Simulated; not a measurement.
# NiO2 (1T sheet): Hubbard U and Hund's J by constrained RPA

Wanted: the parameters of a Hubbard-Kanamori model for NiO2 (1T sheet).

Method: non-magnetic PBEsol, then constrained RPA, plane waves, PAW.

### 1. The starting structure

The cell holds 3 atoms: 1 Ni and 2 O. Cell: a = 2.784 Å, b = 2.784 Å, c = 28.628 Å, α = 90.0°, β = 90.0°, γ = 120.0°. Vacuum lies along c.

The structure was relaxed with PBEsol. The structure was generated from a model, not taken from a measurement. The runs that relaxed it are not among those shown. The program's search for lower electronic states was switched off, so nothing shows that the state found is the lowest. The default PAW set here is soft_2. Its files were made with PBE. The Coulomb interaction is cut off across the vacuum.

### 2. PBEsol bands and orbital weights

This step: DFT, PBEsol, plane waves, PAW.

The input, input.yaml:

```yaml
crystal:
  lattice:
    - [0.0, 1.96825784, 1.96825784]
    - [1.96825784, -1.96825784, 0.0]
    - [16.52840041, 16.52840041, -16.52840041]
  atoms:
    - { symbol: Ni, position: [0.0, 0.0, 0.3216081425] }
    - { symbol: O, position: [0.3333333333, 0.6666666667, 0.3542057626] }
    - { symbol: O, position: [0.6666666667, 0.3333333333, 0.2890105224] }
  periodic: [true, true, false]
kpoints:
  mp_grid: { grid: [12, 12, 1] }
  band_path:
    path:
      - [0.0, 0.0, 0.0]
      - [0.5, 0.0, 0.0]
      - [0.33333333, 0.33333333, 0.0]
      - [0.0, 0.0, 0.0]
    npoints: 10
hamiltonian:
  xc: pbesol
scf:
  occupations: { method: gaussian, width: 0.08 }
  n_extra_bands: 19
  max_iter: 150
  lower_state_search: "off"
output:
  eigenvalues: true
  forces: true
  stress: true
  fatbands: true
  write_density: true
  write_potential: true
  elf: true
  volumetric_format: npy
```

On the command line:

```console
dft run input.yaml --threads 4 --pin off --max-ram 14745MiB --backend cpu --events-out ev --progress --plain --runs-dir out
```

Numbers of over 12 decimals in the logs are rounded to 6 here.

What it wrote:

```text
scf.n_extra_bands = 19 over 15 filled bands (N_el = 30.0): the run solves 34 bands
Engine: dft, aarch64-unknown-linux-gnu
Pseudopotentials: kind: paw
Pseudopotential: Ni, paw, valence charge 18, recommended cutoff 420 eV (normal), Ni.paw
Pseudopotential: O, paw, valence charge 6, recommended cutoff 420 eV (normal), O.paw
Functional definition: PBEsol
  exchange = pbesol_x
  correlation = pbesol_c
Crystal: 3 atoms, lattice volume = 192.095 Å³
Basis set: ecut = 420 eV, 3803 PW (Γ), exchange–correlation on 40×40×384 points (8 copies of the dense FFT grid, shifted against one another)
Bands: 34, of which v1, the nominal top of the filled ones, is band 15 counted from 1 (14 counted from 0)
Symmetry: 12 space group operations
Space group: P-3m1 (ITA 164), of the structure as read, at distance tolerance 5.8e-5 Å
k-points: 19 of 144
Non-local potential: Ni, projectors of the file, l = 0: 3, l = 1: 2, l = 2: 3, l = 3: 1
Non-local potential: O, projectors of the file, l = 0: 2, l = 1: 2, l = 2: 1
PAW form: soft (Blöchl's): semilocal exchange-correlation on the pseudo side does not see the compensation charge
PAW frozen core: Ni, regenerated for the run's functional, and the local potential with it (the file was generated under x = pbe(κ = 0.804, μ = 0.219515), c = pbe(β = 0.066725))
PAW frozen core: O, regenerated for the run's functional, and the local potential with it (the file was generated under x = pbe(κ = 0.804, μ = 0.219515), c = pbe(β = 0.066725))
PAW one-centre angular grid: Ni, 590 points (default); XC on 64 Gauss nodes
PAW one-centre angular grid: O, 110 points (default); XC on 64 Gauss nodes
Initial density: superposition of atomic densities (neutral atoms: chi_scale 0, normalization atom), corrected by the library's trained network
Initial wavefunctions: pseudopotential atomic-orbital guess
Functional: x = pbesol(κ = 0.804, μ = 0.123457), c = pbesol(β = 0.046)
SCF iter   1: F=—  HF=-6923.850869 eV  |F-HF|=—  |Δ(HF+E_count)|=         —  Δρ=6.31e-3  dr2=3.88e-2  ethr=1.77e-3  ⟨swp⟩=9.7  Hψ=4275  notcnv=0  defer=172
preconditioner: auto → Resta (q_TF=auto, 2.002 Å⁻¹)  ε∞=1.4  [insulator: Δε(μ)=1.348 eV  Ē_g=18.802 eV  σ=0.080 eV  W_gap=1.00  n_scr=18 (ndim 8)  ℏωp=12.6 eV  f_vac=0.834  D(μ)=0.00/eV (n_scr^D=0)  ε∞_Penn≈1.4  vacuum switching on, ρ_ref=2.6e-2 e/Å³]
SCF iter   2: F=—  HF=-6923.836570 eV  |F-HF|=—  |Δ(HF+E_count)|=   1.43e-2  Δρ=1.24e-3  dr2=7.13e-4  ethr=1.29e-4  ⟨swp⟩=3.4  Hψ=1337  notcnv=0  defer=220
SCF iter   3: F=—  HF=-6923.836868 eV  |F-HF|=—  |Δ(HF+E_count)|=   2.97e-4  Δρ=9.57e-4  dr2=1.30e-3  ethr=2.38e-6  ⟨swp⟩=3.3  Hψ=855  notcnv=0  defer=220
SCF iter   4: F=—  HF=-6923.837097 eV  |F-HF|=—  |Δ(HF+E_count)|=   2.30e-4  Δρ=1.58e-3  dr2=3.23e-3  ethr=2.38e-6  ⟨swp⟩=2.7  Hψ=751  notcnv=0  defer=220  recentre
SCF iter   5: F=—  HF=-6923.836826 eV  |F-HF|=—  |Δ(HF+E_count)|=   2.71e-4  Δρ=1.11e-4  dr2=6.18e-6  ethr=2.38e-6  ⟨swp⟩=3.4  Hψ=850  notcnv=0  defer=220
SCF iter   6: F=—  HF=-6923.836907 eV  |F-HF|=—  |Δ(HF+E_count)|=   8.03e-5  Δρ=2.81e-5  dr2=4.81e-7  ethr=2.06e-8  ⟨swp⟩=3.4  Hψ=1095  notcnv=0  defer=247
SCF iter   7: F=-6923.836907 eV  HF=-6923.836907 eV  |F-HF|=1.62e-8  |Δ(HF+E_count)|=   6.74e-8  Δρ=1.22e-5  dr2=9.24e-8  ethr=3.33e-10  ⟨swp⟩=32.9  Hψ=8806  notcnv=0
SCF 1 converged in 7 iterations: F = -6923.836907 eV  dr2 = 9.24e-8
  greatest PAW one-centre occupation: 1.000 electrons in one spin orbital (limit 2), on the Ni atom at site 0 (counted from 0), in its partial waves of l = 0
NSCF: frozen V_eff on 31 k-points
WARN: The output density's exchange-correlation potential varies sharply where the density is thin. Do not read a vacuum level from v_tot or v_xc, or from such a field of the output density. On a cell that repeats whose density bears no net charge and no dipole along the vacuum's axis use v_es (v_loc + v_h of the components); under efield.dipole_correction with no amplitude use v_es + v_field, which holds any externa [...]
SCF converged after 7 iterations
Free energy (F): -6923.836907 eV
Harris-Foulkes:  -6923.836907 eV  (|F-HF|=1.62e-8)
Internal energy: -6923.836907 eV  (E = F + TS)
E sigma→0 (E₀):  -6923.836907 eV
Fermi energy:    -7.403446 eV
--- Per-component energies (eV) ---
  E_band       = -960.307711
  E_kinetic    = 623.844034
  E_local      = -81329.380937  (includes V_loc(G=0)·N_el)
  E_nonlocal   = 723.360203
  E_hartree    = 39944.816592
  E_xc         = -228.970070
  E_vxc        = -294.657968  (∫ρ·V_xc dr)
  E_paw        = -1887.554967  (= ΣΔE_a)
  E_vpaw       = -573.093289  (= ΣTr[D̂ρ^β])
  E_aug_tail   = 0.004810  (compensation charges beyond the density's cutoff)
  E_ewald      = 35229.775564
  E_core_change = 0.267865  (= ΣΔE_core)
  E_smearing   = -0.000000  (= −TS)
  E_closure    = -0.000000  (closes the sum)
  Σ components = -6923.836907   (vs F -6923.836907, Δ=0.00e0)
--- Forces (eV/Å), atoms counted from 1 ---
  atom   1  Ni     0.00000000     0.00000000     0.00000000
  atom   2  O      0.00106452     0.00106452    -0.00106452
  atom   3  O     -0.00106452    -0.00106452     0.00106452
  max |Σ_I F_I| component: 1.30e-18 eV/Å
--- 2D stress c σ (N/m, compression-positive) ---
       -0.004319       0.002159      -0.002159
        0.002159      -0.004319      -0.002159
       -0.002159      -0.002159      -0.004319
  P = ½ c Tr σ = -0.0065 N/m
--- Band table (eV; the first three rows and the last of 19) ---
  k-point 0: bands = [... 11 lower, -9.3869, -9.0480, -9.0480, -8.1276, -5.5974, -5.5974, -0.6926 (-0.6928°), -0.2660 (-0.2712°), ... 15 higher]
  k-point 1: bands = [... 11 lower, -9.2461, -9.1435, -8.8957, -8.0667, -5.8397, -5.6543, -0.4652 (-0.4655°), -0.0941 (-0.0991°), ... 15 higher]
  k-point 2: bands = [... 11 lower, -9.3401, -8.8420, -8.7124, -8.0750, -6.3896, -5.7715, 0.1529 (0.1522°), 0.4130 (0.4091°), ... 15 higher]
  k-point 18: bands = [... 11 lower, -10.8425, -9.7466, -8.6818, -8.6818, -6.3889, -6.3889, 6.5073, 6.6248, ... 15 higher]
  ° read free of the cell's end (the report's vacuum.weakly_bound_levels)
  °? not known for the slab's own: over its row's bound_up_to_ev there, or no deeper under its free states than its continued_xc_part_ev in size
```

It took 4.2 s on 4 threads of Arm Neoverse V2, shared host; peak memory 0.53 GiB; 16 s of CPU time.

This step gave:

```yaml
filled_bands: 15
gap: 1.297 eV
valence_top_at: k = (0.067, 0.067, 0.000)
conduction_bottom_at: k = (0.000, 0.250, 0.000)
least_direct_gap: 1.530 eV
```

The gap is indirect, with the least direct gap 0.23 eV higher.

Electronic bands along the path, in eV, zero at the Fermi level:

| point | band 12 | band 13 | band 14 | band 15 | band 16 | band 17 | band 18 |
| --- | --- | --- | --- | --- | --- | --- | --- |
| Γ | -1.98 | -1.64 | -1.64 | -0.72 | 1.81 | 1.81 | 6.71 |
| halfway | -2.02 | -1.35 | -1.33 | -0.88 | 0.65 | 1.57 | 8.47 |
| M | -2.41 | -2.27 | -2.19 | -1.56 | 1.14 | 1.69 | 11.68 |
| halfway | -2.91 | -2.22 | -1.73 | -1.22 | 1.10 | 1.27 | 12.58 |
| K | -3.44 | -2.34 | -1.28 | -1.28 | 1.01 | 1.01 | 13.91 |
| halfway | -1.99 | -1.74 | -1.06 | -0.92 | 0.83 | 1.20 | 9.03 |
| Γ | -1.98 | -1.64 | -1.64 | -0.72 | 1.81 | 1.81 | 6.71 |

Of the projections kept (Ni 3d, O 2p), the largest for each band there; the rest of the weight can lie on other orbitals:

| point | band 12 | band 13 | band 14 | band 15 | band 16 | band 17 | band 18 |
| --- | --- | --- | --- | --- | --- | --- | --- |
| Γ | O 2p 0.99 | O 2p 0.99 | O 2p 0.99 | Ni 3d 0.60 | O 2p 0.61 | O 2p 0.61 | O 2p 0.02 |
| M | O 2p 0.98 | Ni 3d 1.00 | Ni 3d 0.94 | Ni 3d 0.74 | O 2p 0.55 | O 2p 0.61 | O 2p 0.01 |
| K | O 2p 0.98 | Ni 3d 0.98 | Ni 3d 0.64 | Ni 3d 0.64 | O 2p 0.54 | O 2p 0.54 | - |
| Γ | O 2p 0.99 | O 2p 0.99 | O 2p 0.99 | Ni 3d 0.60 | O 2p 0.61 | O 2p 0.61 | O 2p 0.02 |

Electrostatic potential energy in the ca plane at fractional y = 0.333, with atoms of O within 0.2 Å of it. With pseudopotentials it is smooth inside the atoms' cores, unlike the true potential.

Ten even steps from '0' (-26 eV) to '9' (0 eV), each cell a mean:
```
99999999999999999998324567899999999999999999
99999999999999999994001678899999999999999999
99999999999999999993000578899999999999999999
99999999999999999995001678899999999999999999
99999999999999999998645567889999999999999999
99999999999999999999874225789999999999999999
99999999999999999999874014689999999999999999
99999999999999999999875235789999999999999999
```
Columns run along c (16.0 Å, from fractional 0.03 to 0.58 of the cell; values clipped at the 3rd and 97th percentile), rows up along a (2.8 Å). Atoms in or near the plane, at fractional coordinates: O at (0.29, 0.67).

Valence density in the ca plane at fractional y = 0.333, with atoms of O within 0.2 Å of it. It is the smooth field of the valence electrons, not physical close to the nuclei.

Values in e/Å³, 5 rows by 16 columns, each cell a mean:
```
0.0 0.0 0.0 0.0 0.0 0.0 0.1 1.8 0.8 0.2 0.0 0.0 0.0 0.0 0.0 0.0
0.0 0.0 0.0 0.0 0.0 0.0 0.2 4.7 1.5 0.1 0.0 0.0 0.0 0.0 0.0 0.0
0.0 0.0 0.0 0.0 0.0 0.0 0.1 1.8 0.8 0.2 0.0 0.0 0.0 0.0 0.0 0.0
0.0 0.0 0.0 0.0 0.0 0.0 0.0 0.2 0.7 0.6 0.1 0.0 0.0 0.0 0.0 0.0
0.0 0.0 0.0 0.0 0.0 0.0 0.0 0.2 0.7 0.6 0.1 0.0 0.0 0.0 0.0 0.0
```
Columns run along c (16.0 Å, from fractional 0.03 to 0.58 of the cell), rows up along a (2.8 Å). Atoms in or near the plane, at fractional coordinates: O at (0.29, 0.67).

### 3. Constrained RPA: Ni eg, bands c1 to c2, 6×6×1 mesh, medium accuracy

Constrained RPA screens the interaction with every transition except those inside the target bands, which a later many-body model would treat itself.

This step: constrained RPA on PBEsol, plane waves, PAW.

input.yaml, the sections that differ from step 2:

```yaml
kpoints:
  mp_grid: { grid: [12, 12, 1] }
output:
  crpa:
    kmesh: [6, 6, 1]
    target_bands: [c1, c2]
    projections: [{ species: Ni, l: d, shell: 3, orbitals: [dz2, dx2-y2] }]
  local_orbitals:
    kmesh: [12, 12, 1]
    orbitals: [{ species: Ni, l: d, shell: 3, orbitals: [dz2, dx2-y2] }]
    window: { bands: [c1, c2] }
    seedname: lo
# crystal, hamiltonian, scf: as in step 2
```

What it wrote:

```text
[...]
Crystal: 3 atoms, lattice volume = 192.095 Å³
Basis set: ecut = 420 eV, 3803 PW (Γ)
Bands: 34, of which v1, the nominal top of the filled ones, is band 15 counted from 1 (14 counted from 0)
Symmetry: 12 space group operations
[...]
k-points: 19 of 144
[...]
SCF iter   1: F=—  HF=-6923.850966 eV  |F-HF|=—  |Δ(HF+E_count)|=         —  Δρ=6.31e-3  dr2=3.88e-2  ethr=1.77e-3  ⟨swp⟩=9.7  Hψ=4275  notcnv=0  defer=172
[...]
SCF iter   8: F=-6923.836979 eV  HF=-6923.836979 eV  |F-HF|=4.18e-9  |Δ(HF+E_count)|=   3.39e-8  Δρ=1.68e-6  dr2=5.45e-9  ethr=3.33e-10  ⟨swp⟩=5.3  Hψ=2124  notcnv=0
SCF 1 converged in 8 iterations: F = -6923.836979 eV  dr2 = 5.45e-9
[...]
NSCF: frozen V_eff on 22 k-points
[...]
cRPA screening: q 1/36
cRPA screening: q 2/36
cRPA screening: q 8/36 (q-point 3)
cRPA screening: q 14/36 (q-point 4)
cRPA screening: q 17/36 (q-point 8)
cRPA screening: q 23/36 (q-point 9)
cRPA screening: q 35/36 (q-point 15)
SCF converged after 8 iterations
Free energy (F): -6923.836979 eV
[...]
Internal energy: -6923.836979 eV  (E = F + TS)
E sigma→0 (E₀):  -6923.836979 eV
Fermi energy:    -7.403371 eV
[...]
--- Band table (eV; the first three rows and the last of 19) ---
  k-point 0: bands = [... 11 lower, -9.3869, -9.0479, -9.0479, -8.1275, -5.5973, -5.5973, -0.6931 (-0.6934°), -0.2767 (-0.2827°), ... 15 higher]
  k-point 1: bands = [... 11 lower, -9.2460, -9.1434, -8.8956, -8.0666, -5.8396, -5.6542, -0.4662 (-0.4666°), -0.1045 (-0.1101°), ... 15 higher]
  k-point 2: bands = [... 11 lower, -9.3400, -8.8420, -8.7123, -8.0749, -6.3895, -5.7714, 0.1508 (0.1501°), 0.4040 (0.3995°), ... 15 higher]
  k-point 18: bands = [... 11 lower, -10.8424, -9.7466, -8.6817, -8.6817, -6.3888, -6.3888, 6.5086, 6.6257, ... 15 higher]
  ° read free of the cell's end (the report's vacuum.weakly_bound_levels)
[...]
--- cRPA (band scheme, projected local orbitals): target bands 16..17 (1-based), 2 Wannier function(s), 6×6×1 mesh, 34 bands' worth read of 39 solved, ecut_chi 136.0 eV, v(q+G=0) probe_charge, pair densities all_electron ---
  bands read: the sum over 34 bands ends inside a degenerate multiplet in 1 slot, whose members it reads at an even weight; the widest, k=0: bands 34 to 35 (counted from 1) at 1/2 each
  χ-basis size per q: N_G = 674..721
  window electrons = 0.0000, filled by tetrahedron_uncorrected; constrained ε̄⁻¹(q = 0, 0) head = 0.565073; min gauge Gram eig = 0.3436
  Kanamori averages over each shell's own Wannier functions (sites counted from 0, functions from 1):
    Site 0, 3D, 2 of 5 d orbitals (Wannier functions 1, 2; wannier90's mr 1, 4):
      screened: U = 2.5437 eV, U' = 1.9079 eV, J = 0.3179 eV
      screened, to within: U = 5.2e-3 eV, U' = 5.2e-3 eV, J = 4.8e-4 eV
      bare: V = 13.3990 eV, V' = 11.9921 eV, J = 0.7035 eV
  Hermiticity witness max|P − P†| over intra, direct and exchange elements: 5.33e-15 eV (screened), 4.02e-17 eV (bare)
  Reality witness max|Im| over intra, direct and exchange elements: 8.39e-17 eV (screened), 7.20e-17 eV (bare)
```

Run time: 41 s. Hardware: 4 threads; peak memory 1.3 GiB.

This step gave:

* U: 2.544 eV
* U prime (inter-orbital): 1.908 eV
* J: 0.3179 eV
* bare V: 13.40 eV
* bare J: 0.7035 eV
* stated bound on U: 0.005121 eV
* U over bare V: 0.1898
* electrons in the window: 0
* head of the constrained inverse dielectric matrix: 0.5651
* least eigenvalue of the projection's overlap: 0.3436
* target functions: 2
* bands in the sums: 34
* r.m.s. miss of the model bands: 3.30e-4 eV
* width of the target bands: 1.155 eV
* weight of the projected orbitals in the window: 0.4180

On the Ni eg shell, screening brings the on-site interaction from 13.4 eV down to U = 2.54 eV.

Kanamori averages over each shell's functions. Crpa shells, by row:

| site | element | shell | orbitals | U (eV) | U' (eV) | J (eV) | bare V (eV) | bare V' (eV) | bare J (eV) | bound on U (eV) |
| --- | --- | --- | --- | --- | --- | --- | --- | --- | --- | --- |
| 1 | Ni | 3D | 2 | 2.544 | 1.908 | 0.3179 | 13.4 | 11.99 | 0.7035 | 0.005121 |

Density-density elements U_iijj, eV. U matrix, by row:

| orbital | Ni1 dz2 | Ni1 dx2-y2 |
| --- | --- | --- |
| Ni1 dz2 | 2.544 | 1.908 |
| Ni1 dx2-y2 | 1.908 | 2.544 |

Exchange elements U_ijji, eV. J matrix, by row:

| orbital | Ni1 dz2 | Ni1 dx2-y2 |
| --- | --- | --- |
| Ni1 dz2 | - | 0.318 |
| Ni1 dx2-y2 | 0.318 | - |

Projected local orbitals of the target window. The electronic bands at the labelled points (eV, zero at the Fermi level; # counts the bands kept):

| point | #1 | #2 |
| --- | --- | --- |
| Γ | 1.81 | 1.81 |
| halfway | 0.65 | 1.57 |
| M | 1.14 | 1.69 |
| halfway | 1.10 | 1.27 |
| K | 1.01 | 1.01 |
| halfway | 0.83 | 1.20 |
| Γ | 1.81 | 1.81 |

The same for Kohn-Sham, solved directly:

| point | #1 | #2 |
| --- | --- | --- |
| Γ | 1.81 | 1.81 |
| M | 1.14 | 1.69 |
| K | 1.01 | 1.01 |
| Γ | 1.81 | 1.81 |

The first set of electronic bands as a text plot (rows in eV):

```
    1.8 |***                                                 ****
    1.7 | ****
    1.7 |                 *****                            *****
    1.6 |     **        **
    1.6 |       ********       *
    1.5 |                                                **
    1.5 |                       **
    1.4 |   **
    1.4 |                         *                        **
    1.3 |                                             ***
    1.3 |
    1.3 |                          *
    1.2 |                                           **
    1.2 |                   ***     *
    1.1 |     **          **   ******        **   **
    1.1 |                            ***   **  ***       **
    1.0 |                             ************
    1.0 |               **                        **
    0.9 |
    0.9 |
    0.8 |       **    **                            *****
    0.8 |
    0.7 |
    0.7 |         ****
         Γ                   M           K                      Γ
```

Onsite levels, by row:

| orbital | level less Fermi level (eV) |
| --- | --- |
| Ni1 dz2 | 1.191 |
| Ni1 dx2-y2 | 1.191 |

Largest distinct elements between sites. Hoppings, by row:

| from | to | cell | distance (Å) | t (eV) |
| --- | --- | --- | --- | --- |
| Ni1 dx2-y2 | Ni1 dx2-y2 | 0 -2 0 | 5.567 | 0.1157 |
| Ni1 dx2-y2 | Ni1 dx2-y2 | 0 -1 0 | 2.784 | 0.1116 |
| Ni1 dz2 | Ni1 dz2 | -2 -2 0 | 5.567 | 0.0859 |
| Ni1 dz2 | Ni1 dz2 | -1 -1 0 | 2.784 | 0.0715 |
| Ni1 dz2 | Ni1 dx2-y2 | 1 0 0 | 2.784 | 0.0696 |
| Ni1 dx2-y2 | Ni1 dz2 | -2 -2 0 | 5.567 | -0.0516 |
| Ni1 dz2 | Ni1 dz2 | 0 1 0 | 2.784 | -0.049 |
| Ni1 dx2-y2 | Ni1 dx2-y2 | 2 0 0 | 5.567 | 0.0263 |
| Ni1 dz2 | Ni1 dz2 | 2 1 0 | 4.821 | 0.0255 |
| Ni1 dx2-y2 | Ni1 dx2-y2 | 1 -1 0 | 4.821 | 0.019 |
| Ni1 dz2 | Ni1 dx2-y2 | -1 -2 0 | 4.821 | -0.0113 |
| Ni1 dx2-y2 | Ni1 dx2-y2 | 0 3 0 | 8.351 | 0.0092 |

(Continued in part 2 of 2.)

[Paths, hosts, dates, memory and timing lines, banners, echoed tables and standing remarks are left out of the program output.]

[Logs are printed without paths, hosts, clocks, repeated set-up lines and the standing remarks that a program may print on its own settings, such as how far it seeks lower states.]

[Runs of the session that timed out or met a known fault of the program may be left out.]

[Hosts, paths, dates, database ids (printed as entryN), source tags and the programs' standing remarks are cut or masked in the printed files.]
